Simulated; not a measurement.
# Core levels in a random alloy: Mg7Sb (Sb on 12 % of the Mg sites, one arrangement)

Wanted: how composition and neighbours shift and broaden the core lines of Mg7Sb (Sb on 12 % of the Mg sites, one arrangement). Spin–orbit coupling is left out of the bands throughout.

Main program and level: unnamed code; DFT, r2SCAN, plane-wave PAW, default files, scalar-relativistic.

## Step 1: The starting structure

Symmetry: C2/c, No. 15, monoclinic system. Conventional cell: a = 10.543 Å, b = 11.224 Å, c = 8.354 Å, α = 90.00°, β = 129.13°, γ = 90.00°. Mg has 10 Mg at 3.23 to 3.24 Å and 2 Sb at 3.23 to 3.24 Å nearest. Nearest to Mg lie 10 Mg at 3.23 to 3.24 Å and 2 Sb at 3.23 to 3.24 Å. Nearest to Mg lie 12 Mg at 3.23 to 3.24 Å. Nearest to Sb lie 12 Mg at 3.23 to 3.24 Å. It derives from Mg. How the cell was made: random alloy; site: Mg; solute: Sb; fraction 0.125; sites picked by the rule 'random', which a small cell need not show; lattice typed at the start. Farther neighbours are not listed.

## Step 2: Relaxing the atoms

Atoms near a foreign or missing neighbour move off the ideal sites, so they are relaxed first.

input.yaml reads:

```yaml
crystal:
  lattice:
    - [-4.8602307288, 2.8060555196, 5.2715982199]
    - [-4.8602307288, 2.8060555196, -5.2715982199]
    - [-3.2401538192, -5.6121110392, -5.2715982199]
  atoms:
    - { symbol: Mg, position: [0.625, 0.875, 0.75] }
    - { symbol: Mg, position: [0.125, 0.375, 0.75] }
    - { symbol: Mg, position: [0.25, 0.75, 0.5] }
    - { symbol: Mg, position: [0.75, 0.25, 0.5] }
    - { symbol: Mg, position: [0.875, 0.625, 0.25] }
    - { symbol: Mg, position: [0.375, 0.125, 0.25] }
    - { symbol: Mg, position: [0.5, 0.5, 0.0] }
    - { symbol: Sb, position: [0.0, 0.0, 0.0] }
    - { symbol: Sb, position: [0.8333333333, 0.8333333333, 0.5] }
    - { symbol: Mg, position: [0.3333333333, 0.3333333333, 0.5] }
    - { symbol: Mg, position: [0.4583333333, 0.7083333333, 0.25] }
    - { symbol: Mg, position: [0.9583333333, 0.2083333333, 0.25] }
    - { symbol: Mg, position: [0.0833333333, 0.5833333333, 0.0] }
    - { symbol: Mg, position: [0.5833333333, 0.0833333333, 0.0] }
    - { symbol: Mg, position: [0.7083333333, 0.4583333333, 0.75] }
    - { symbol: Mg, position: [0.2083333333, 0.9583333333, 0.75] }
kpoints:
  mp_grid: { grid: [4, 4, 4] }
scf:
  occupations: { method: fermi_dirac, width: 0.08 }
  n_extra_bands: 16
hamiltonian:
  xc: r2scan
  pseudopotentials: { kind: paw }
output:
  forces: true
relax:
  f_tol: 0.04
  max_steps: 35
```

The run is started by

```sh
$ dft run input.yaml --threads 4 --pin off --max-ram 14336MiB --backend cpu --events-out ev --progress --plain --runs-dir out
```

Numbers of over 12 decimals in the logs are rounded to 6 here.

Log:

```text
scf.n_extra_bands = 16 over 85 filled bands (N_el = 170.0): the run solves 101 bands
Engine: dft, x86_64-unknown-linux-gnu
Pseudopotentials: kind: paw
Pseudopotential: Mg, paw, valence charge 10, recommended cutoff 500 eV (meta_gga), Mg.paw
Pseudopotential: Sb, paw, valence charge 15, recommended cutoff 500 eV (meta_gga), Sb.paw
Functional definition: r2SCAN
  parameter k0 = 0.174
  parameter k1 = 0.065
  parameter a1 = 4.9479
  exchange = r2scan_x(k0 = k0, k1 = k1, a1 = a1)
  correlation = r2scan_c
Crystal: 16 atoms, lattice volume = 383.437 Å³
Basis set: ecut = 500 eV, 9757 PW (Γ), exchange–correlation on 240×240×256 points (64 copies of the dense FFT grid, shifted against one another)
Bands: 101, of which v1, the nominal top of the filled ones, is band 85 counted from 1 (84 counted from 0)
Symmetry: 4 space group operations
Space group: C2/c (ITA 15), of the structure as read, at distance tolerance 7.3e-5 Å
k-points: 24 of 64
Non-local potential: Mg, projectors of the file, l = 0: 3, l = 1: 2, l = 2: 1
Non-local potential: Sb, projectors of the file, l = 0: 2, l = 1: 2, l = 2: 2, l = 3: 2
PAW form: soft (Blöchl's): semilocal exchange-correlation on the pseudo side does not see the compensation charge
PAW frozen core: Mg, regenerated for the run's functional (the file was generated under x = pbe(κ = 0.804, μ = 0.219515), c = pbe(β = 0.066725))
PAW frozen core: Sb, regenerated for the run's functional (the file was generated under x = pbe(κ = 0.804, μ = 0.219515), c = pbe(β = 0.066725))
PAW one-centre angular grid: Mg, 302 points (default); XC on 224 Gauss nodes
PAW one-centre angular grid: Sb, 590 points (default); XC on 160 Gauss nodes
Initial density: superposition of atomic densities (neutral atoms: chi_scale 0, normalization atom), corrected by the library's trained network
Initial wavefunctions: pseudopotential atomic-orbital guess
Functional: x = r2scan, c = r2scan; τ floored in thin density (d = 2e-4 eV/Å³)
SCF iter   1: F=—  HF=-39968.561218 eV  |F-HF|=—  |Δ(HF+E_count)|=         —  Δρ=7.15e-3  dr2=1.02e-1  dr2_τ=4.68e-3  ethr=1.77e-3  ⟨swp⟩=9.2  Hψ=10229  notcnv=0  defer=25
preconditioner: auto → Kerker (q_TF=auto, 2.382 Å⁻¹)  [metal: Δε(μ)=0.030 eV  Ē_g=5.889 eV  σ=0.080 eV  W_gap=0.09  n_scr=86 (ndim 8)  ℏωp=11.7 eV  f_vac=0.000  D(μ)=7.53/eV (n_scr^D=42)]
SCF iter   2: F=—  HF=-39968.630363 eV  |F-HF|=—  |Δ(HF+E_count)|=   6.91e-2  Δρ=3.34e-3  dr2=4.10e-2  dr2_τ=4.98e-4  ethr=5.99e-5  ⟨swp⟩=2.0  Hψ=5178  notcnv=0  defer=54
SCF iter   3: F=—  HF=-39968.632221 eV  |F-HF|=—  |Δ(HF+E_count)|=   1.86e-3  Δρ=1.09e-3  dr2=9.84e-3  dr2_τ=8.40e-5  ethr=2.41e-5  ⟨swp⟩=3.0  Hψ=4561  notcnv=0  defer=54
SCF iter   4: F=—  HF=-39968.631435 eV  |F-HF|=—  |Δ(HF+E_count)|=   7.86e-4  Δρ=2.08e-4  dr2=3.67e-4  dr2_τ=5.22e-6  ethr=5.79e-6  ⟨swp⟩=2.0  Hψ=2835  notcnv=0  defer=54
iter 5 did not close the SCF: its close was put off for the readings that it lacked (scf_convergence_deferred on its scf_iter line)
SCF iter   5: F=-39968.631420 eV  HF=-39968.631424 eV  |F-HF|=4.38e-6  |Δ(HF+E_count)|=   1.07e-5  Δρ=4.42e-5  dr2=1.77e-5  dr2_τ=1.50e-7  ethr=2.16e-7  ⟨swp⟩=2.0  Hψ=2922  notcnv=0  defer=54
SCF iter   6: F=-39968.631426 eV  HF=-39968.631428 eV  |F-HF|=1.82e-6  |Δ(HF+E_count)|=   3.52e-6  Δρ=1.92e-5  dr2=3.81e-6  dr2_τ=2.41e-8  ethr=1.04e-8  ⟨swp⟩=3.0  Hψ=7890  notcnv=0
SCF 1 converged in 6 iterations: F = -39968.631426 eV  dr2 = 3.81e-6
  greatest PAW one-centre occupation: 1.000 electrons in one spin orbital (limit 2), on the Mg atom at site 9 (counted from 0), in its partial waves of l = 0
relax step   1: F+E_penalty+E_count = -39968.63142580 eV  Δ(F+E_penalty+E_count) = +0.000e0 eV  max|allowed force component| = 1.155e-1 eV/Å  Δτ_max = 0.0000 Å  (6 SCF iters, dr2 threshold 4.00e-5 eV, accepted)
Initial density: handed on by an earlier stage of this run
Initial wavefunctions: those handed on with the density
iter 1 solved again at ethr=1.18e-5 eV; its pass at ethr=3.10e-3 eV (dr2=2.01e-2 eV) is discarded
SCF iter   1: F=—  HF=-39968.494843 eV  |F-HF|=—  |Δ(HF+E_count)|=         —  Δρ=1.77e-3  dr2=2.06e-2  dr2_τ=1.31e-1  ethr=1.18e-5  ⟨swp⟩=2.0  Hψ=8198  notcnv=0  defer=54
preconditioner: auto → Kerker (q_TF=auto, 2.382 Å⁻¹)  [metal: Δε(μ)=0.019 eV  Ē_g=5.869 eV  σ=0.080 eV  W_gap=0.06  n_scr=86 (ndim 8)  ℏωp=11.7 eV  f_vac=0.000  D(μ)=7.34/eV (n_scr^D=42)]
SCF iter   2: F=—  HF=-39968.669383 eV  |F-HF|=—  |Δ(HF+E_count)|=   1.75e-1  Δρ=1.29e-3  dr2=8.82e-3  dr2_τ=7.24e-5  ethr=1.18e-5  ⟨swp⟩=2.0  Hψ=4740  notcnv=0  defer=54
SCF iter   3: F=—  HF=-39968.668540 eV  |F-HF|=—  |Δ(HF+E_count)|=   8.43e-4  Δρ=3.65e-4  dr2=5.46e-4  dr2_τ=5.08e-5  ethr=5.19e-6  ⟨swp⟩=2.0  Hψ=3080  notcnv=0  defer=54
SCF iter   4: F=—  HF=-39968.668468 eV  |F-HF|=—  |Δ(HF+E_count)|=   7.13e-5  Δρ=1.63e-4  dr2=1.81e-4  dr2_τ=1.48e-6  ethr=3.21e-7  ⟨swp⟩=2.0  Hψ=2786  notcnv=0  defer=54
SCF iter   5: F=—  HF=-39968.668460 eV  |F-HF|=—  |Δ(HF+E_count)|=   8.57e-6  Δρ=6.22e-5  dr2=2.18e-5  dr2_τ=5.46e-7  ethr=1.06e-7  ⟨swp⟩=2.0  Hψ=2717  notcnv=0  defer=54
SCF iter   6: F=—  HF=-39968.668363 eV  |F-HF|=—  |Δ(HF+E_count)|=   9.63e-5  Δρ=1.44e-5  dr2=1.07e-6  dr2_τ=1.28e-8  ethr=1.28e-8  ⟨swp⟩=2.0  Hψ=3088  notcnv=0  defer=54
SCF iter   7: F=—  HF=-39968.668364 eV  |F-HF|=—  |Δ(HF+E_count)|=   1.95e-7  Δρ=6.46e-6  dr2=2.13e-7  dr2_τ=3.08e-9  ethr=6.32e-10  ⟨swp⟩=2.0  Hψ=3094  notcnv=0  defer=54
SCF iter   8: F=-39968.668364 eV  HF=-39968.668364 eV  |F-HF|=2.57e-9  |Δ(HF+E_count)|=   2.57e-8  Δρ=2.40e-6  dr2=2.72e-8  dr2_τ=4.02e-10  ethr=5.88e-11  ⟨swp⟩=4.0  Hψ=7188  notcnv=0
SCF 2 converged in 8 iterations: F = -39968.668364 eV  dr2 = 2.72e-8
relax step   2: F+E_penalty+E_count = -39968.66836358 eV  Δ(F+E_penalty+E_count) = -3.694e-2 eV  max|allowed force component| = 6.709e-2 eV/Å  Δτ_max = 0.0473 Å  (8 SCF iters, accepted)
SCF iter   1: F=—  HF=-39968.588511 eV  |F-HF|=—  |Δ(HF+E_count)|=         —  Δρ=1.34e-3  dr2=1.29e-2  dr2_τ=9.25e-2  ethr=5.12e-5  ⟨swp⟩=5.1  Hψ=5220  notcnv=0  defer=51
preconditioner: auto → Kerker (q_TF=auto, 2.382 Å⁻¹)  [metal: Δε(μ)=0.021 eV  Ē_g=5.871 eV  σ=0.080 eV  W_gap=0.07  n_scr=86 (ndim 8)  ℏωp=11.7 eV  f_vac=0.000  D(μ)=7.03/eV (n_scr^D=34)]
SCF iter   2: F=—  HF=-39968.676647 eV  |F-HF|=—  |Δ(HF+E_count)|=   8.81e-2  Δρ=1.11e-3  dr2=7.34e-3  dr2_τ=2.70e-5  ethr=7.57e-6  ⟨swp⟩=2.0  Hψ=3633  notcnv=0  defer=51
SCF iter   3: F=—  HF=-39968.675747 eV  |F-HF|=—  |Δ(HF+E_count)|=   9.00e-4  Δρ=2.27e-4  dr2=2.84e-4  dr2_τ=3.95e-5  ethr=4.32e-6  ⟨swp⟩=2.0  Hψ=3083  notcnv=0  defer=51
SCF iter   4: F=—  HF=-39968.675709 eV  |F-HF|=—  |Δ(HF+E_count)|=   3.75e-5  Δρ=9.88e-5  dr2=7.83e-5  dr2_τ=8.82e-7  ethr=1.67e-7  ⟨swp⟩=2.0  Hψ=3063  notcnv=0  defer=51
SCF iter   5: F=—  HF=-39968.675614 eV  |F-HF|=—  |Δ(HF+E_count)|=   9.55e-5  Δρ=5.04e-5  dr2=1.21e-5  dr2_τ=2.64e-7  ethr=4.61e-8  ⟨swp⟩=2.0  Hψ=2746  notcnv=0  defer=51
SCF iter   6: F=—  HF=-39968.675612 eV  |F-HF|=—  |Δ(HF+E_count)|=   1.39e-6  Δρ=1.17e-5  dr2=5.39e-7  dr2_τ=1.26e-8  ethr=7.09e-9  ⟨swp⟩=2.0  Hψ=3084  notcnv=0  defer=51
SCF iter   7: F=-39968.675612 eV  HF=-39968.675612 eV  |F-HF|=3.94e-8  |Δ(HF+E_count)|=   1.66e-8  Δρ=4.28e-6  dr2=9.71e-8  dr2_τ=1.20e-9  ethr=5.88e-11  ⟨swp⟩=5.0  Hψ=7679  notcnv=0
SCF 3 converged in 7 iterations: F = -39968.675612 eV  dr2 = 9.71e-8
relax step   3: F+E_penalty+E_count = -39968.67561219 eV  Δ(F+E_penalty+E_count) = -7.249e-3 eV  max|allowed force component| = 2.518e-2 eV/Å  Δτ_max = 0.0543 Å  (7 SCF iters, accepted)
SCF iter   1: F=—  HF=-39968.629980 eV  |F-HF|=—  |Δ(HF+E_count)|=         —  Δρ=1.06e-3  dr2=1.08e-2  dr2_τ=5.37e-2  ethr=4.13e-5  ⟨swp⟩=3.8  Hψ=4766  notcnv=0  defer=51
preconditioner: auto → Kerker (q_TF=auto, 2.382 Å⁻¹)  [metal: Δε(μ)=0.024 eV  Ē_g=5.870 eV  σ=0.080 eV  W_gap=0.08  n_scr=86 (ndim 8)  ℏωp=11.7 eV  f_vac=0.000  D(μ)=6.86/eV (n_scr^D=34)]
SCF iter   2: F=—  HF=-39968.679018 eV  |F-HF|=—  |Δ(HF+E_count)|=   4.90e-2  Δρ=8.81e-4  dr2=5.98e-3  dr2_τ=1.41e-5  ethr=6.34e-6  ⟨swp⟩=2.0  Hψ=3519  notcnv=0  defer=51
SCF iter   3: F=—  HF=-39968.678194 eV  |F-HF|=—  |Δ(HF+E_count)|=   8.23e-4  Δρ=1.85e-4  dr2=3.29e-4  dr2_τ=2.35e-5  ethr=3.52e-6  ⟨swp⟩=2.0  Hψ=3084  notcnv=0  defer=51
SCF iter   4: F=—  HF=-39968.678152 eV  |F-HF|=—  |Δ(HF+E_count)|=   4.20e-5  Δρ=1.04e-4  dr2=8.80e-5  dr2_τ=6.16e-7  ethr=1.94e-7  ⟨swp⟩=2.0  Hψ=3081  notcnv=0  defer=51
SCF iter   5: F=—  HF=-39968.678048 eV  |F-HF|=—  |Δ(HF+E_count)|=   1.05e-4  Δρ=4.73e-5  dr2=9.54e-6  dr2_τ=2.72e-7  ethr=5.17e-8  ⟨swp⟩=2.0  Hψ=2739  notcnv=0  defer=51
SCF iter   6: F=—  HF=-39968.678047 eV  |F-HF|=—  |Δ(HF+E_count)|=   9.57e-7  Δρ=8.90e-6  dr2=3.30e-7  dr2_τ=7.03e-9  ethr=5.61e-9  ⟨swp⟩=2.0  Hψ=3086  notcnv=0  defer=51
SCF iter   7: F=-39968.678047 eV  HF=-39968.678047 eV  |F-HF|=1.82e-8  |Δ(HF+E_count)|=   3.49e-8  Δρ=2.91e-6  dr2=4.74e-8  dr2_τ=4.68e-10  ethr=5.88e-11  ⟨swp⟩=5.0  Hψ=7629  notcnv=0
SCF 4 converged in 7 iterations: F = -39968.678047 eV  dr2 = 4.74e-8
relax step   4: F+E_penalty+E_count = -39968.67804685 eV  Δ(F+E_penalty+E_count) = -2.435e-3 eV  max|allowed force component| = 1.145e-2 eV/Å  Δτ_max = 0.0422 Å  (7 SCF iters, accepted)
iter 1 solved again at ethr=2.78e-11 eV; its pass at ethr=3.10e-3 eV (dr2=4.73e-8 eV) is discarded
SCF iter   1: F=—  HF=-39968.678047 eV  |F-HF|=—  |Δ(HF+E_count)|=         —  Δρ=2.91e-6  dr2=4.74e-8  dr2_τ=4.69e-10  ethr=2.78e-11  ⟨swp⟩=1.1  Hψ=7673  notcnv=0  defer=39
preconditioner: auto → Kerker (q_TF=auto, 2.382 Å⁻¹)  [metal: Δε(μ)=0.024 eV  Ē_g=5.871 eV  σ=0.080 eV  W_gap=0.07  n_scr=86 (ndim 8)  ℏωp=11.7 eV  f_vac=0.000  D(μ)=6.83/eV (n_scr^D=34)]
SCF iter   2: F=-39968.678047 eV  HF=-39968.678047 eV  |F-HF|=5.35e-9  |Δ(HF+E_count)|=   3.49e-9  Δρ=1.87e-6  dr2=2.11e-8  dr2_τ=9.83e-11  ethr=2.78e-11  ⟨swp⟩=4.0  Hψ=5577  notcnv=0
SCF 5 converged in 2 iterations: F = -39968.678047 eV  dr2 = 2.11e-8
SCF converged after 2 iterations
Free energy (F): -39968.678047 eV
Harris-Foulkes:  -39968.678047 eV  (|F-HF|=5.35e-9)
Internal energy: -39968.534417 eV  (E = F + TS)
E sigma→0 (E₀):  -39968.606232 eV
Entropy (-TS):   -0.143630 eV (-8.977 meV/atom)
Fermi energy:    6.433095 eV
--- Per-component energies (eV) ---
  E_band       = -5588.080207
  E_kinetic    = 1450.455309
  E_local      = -25928.759364  (includes V_loc(G=0)·N_el)
  E_nonlocal   = 2069.416174
  E_hartree    = 9570.759319
  E_xc         = -622.278172
  E_vxc        = -740.985021  (∫ρ·V_xc dr)
  E_paw        = -13355.910700  (= ΣΔE_a)
  E_vpaw       = -1629.527968  (= ΣTr[D̂ρ^β])
  E_aug_tail   = -0.000020  (compensation charges beyond the density's cutoff)
  E_vtau       = 49.799782  (kinetic-family band-sum trace: ∫τ·v_τ [+ j·A + Jᵃ·Aᵃ] dr)
  E_ewald      = -13152.862123
  E_core_change = 0.645160  (= ΣΔE_core)
  E_smearing   = -0.143630  (= −TS)
  E_closure    = -0.000000  (closes the sum)
  Σ components = -39968.678047   (vs F -39968.678047, Δ=0.00e0)
--- Forces (eV/Å), atoms counted from 1 ---
  atom   1  Mg     0.00111562     0.00293931     0.00918749
  atom   2  Mg     0.00008120     0.00269556    -0.00852068
  atom   3  Mg    -0.00665074     0.00937804     0.00310613
  atom   4  Mg    -0.01144699     0.00107069    -0.00310613
  atom   5  Mg    -0.00198771    -0.00243581    -0.00918749
  atom   6  Mg    -0.00229382    -0.00141810     0.00852068
  atom   7  Mg     0.00442149    -0.00255275    -0.00000000
  atom   8  Sb     0.00239116    -0.00138054    -0.00000000
  atom   9  Sb    -0.00239116     0.00138054     0.00000000
  atom  10  Mg    -0.00442149     0.00255275     0.00000000
  atom  11  Mg     0.00229382     0.00141810    -0.00852068
  atom  12  Mg     0.00198771     0.00243581     0.00918749
  atom  13  Mg     0.01144699    -0.00107069     0.00310613
  atom  14  Mg     0.00665074    -0.00937804    -0.00310613
  atom  15  Mg    -0.00008120    -0.00269556     0.00852068
  atom  16  Mg    -0.00111562    -0.00293931    -0.00918749
  max |Σ_I F_I| component: 3.47e-18 eV/Å
--- Relaxed structure (4 steps of the walk, 4 accepted, 0 SCFs on fresh bases) ---
  F+E_penalty+E_count = -39968.67804685 eV   max|allowed force component| = 1.145e-2 eV/Å
  atoms:
    - { symbol: Mg, position: [0.616682, 0.878777, 0.742846] }
    - { symbol: Mg, position: [0.128819, 0.370589, 0.753428] }
    - { symbol: Mg, position: [0.248579, 0.745880, 0.499286] }
    - { symbol: Mg, position: [0.745880, 0.248579, 0.500714] }
    - { symbol: Mg, position: [0.878777, 0.616682, 0.257154] }
    - { symbol: Mg, position: [0.370589, 0.128819, 0.246572] }
    - { symbol: Mg, position: [0.503005, 0.503005, 5.551115123125783e-17] }
    - { symbol: Sb, position: [-0.012808, -0.012808, -3.469446951953614e-18] }
    - { symbol: Sb, position: [0.846142, 0.846142, 0.500000] }
    - { symbol: Mg, position: [0.330328, 0.330328, 0.5] }
    - { symbol: Mg, position: [0.462744, 0.704514, 0.253428] }
    - { symbol: Mg, position: [0.954556, 0.216651, 0.242846] }
    - { symbol: Mg, position: [0.087454, 0.584754, -0.000714314] }
    - { symbol: Mg, position: [0.584754, 0.087454, 0.000714314] }
    - { symbol: Mg, position: [0.704514, 0.462744, 0.746572] }
    - { symbol: Mg, position: [0.216651, 0.954556, 0.757154] }
```

Wall time 4.5 min (4 threads of Intel Xeon at 2.50GHz (Skylake/Cascade Lake), shared host); peak memory 2.5 GiB.

The steps of the relaxation:

| step | energy less that of the first step (eV) | largest force component (eV/Å) |
| --- | --- | --- |
| 1 | 0.0000 | 0.1155 |
| 2 | -0.0369 | 0.0671 |
| 3 | -0.0442 | 0.0252 |
| 4 | -0.0466 | 0.0114 |

Forces are held to the 4 operations that the run works with; a distortion that breaks them can't arise in this run.

The atoms that moved most (Å):

| atom | dx | dy | dz | length |
| --- | --- | --- | --- | --- |
| Sb9 | -0.125 | 0.072 | 0.000 | 0.144 |
| Sb8 | 0.125 | -0.072 | 0.000 | 0.144 |
| Mg1 | 0.045 | 0.027 | -0.026 | 0.059 |
| Mg5 | -0.001 | -0.053 | 0.026 | 0.059 |
| Mg12 | 0.001 | 0.053 | -0.026 | 0.059 |
| Mg16 | -0.045 | -0.027 | 0.026 | 0.059 |
| Mg3 | 0.029 | -0.012 | 0.018 | 0.036 |
| Mg14 | -0.029 | 0.012 | -0.018 | 0.036 |

This step gave:

```
free energy             : -39968.6780 eV
energy at zero smearing : -39968.6062 eV
smearing term TS        : 0.1436 eV
Fermi energy            : 6.433 eV
symmetry operations     : 4
```

The relaxation ends 2.9 meV an atom lower, with a largest force component of 0.011 eV/Å.

(Continued in part 2 of 4.)

[Logs are printed without paths, hosts, clocks, repeated set-up lines and the standing remarks that a program may print on its own settings, such as how far it seeks lower states.]

[Hosts, paths, dates, database ids (printed as entryN), source tags and the programs' standing remarks are cut or masked in the printed files.]

[Maps of the electrostatic potential energy from the program leave out the sawtooth potential of an applied field or a dipole correction, so their vacuum need not be flat; work functions include it.]
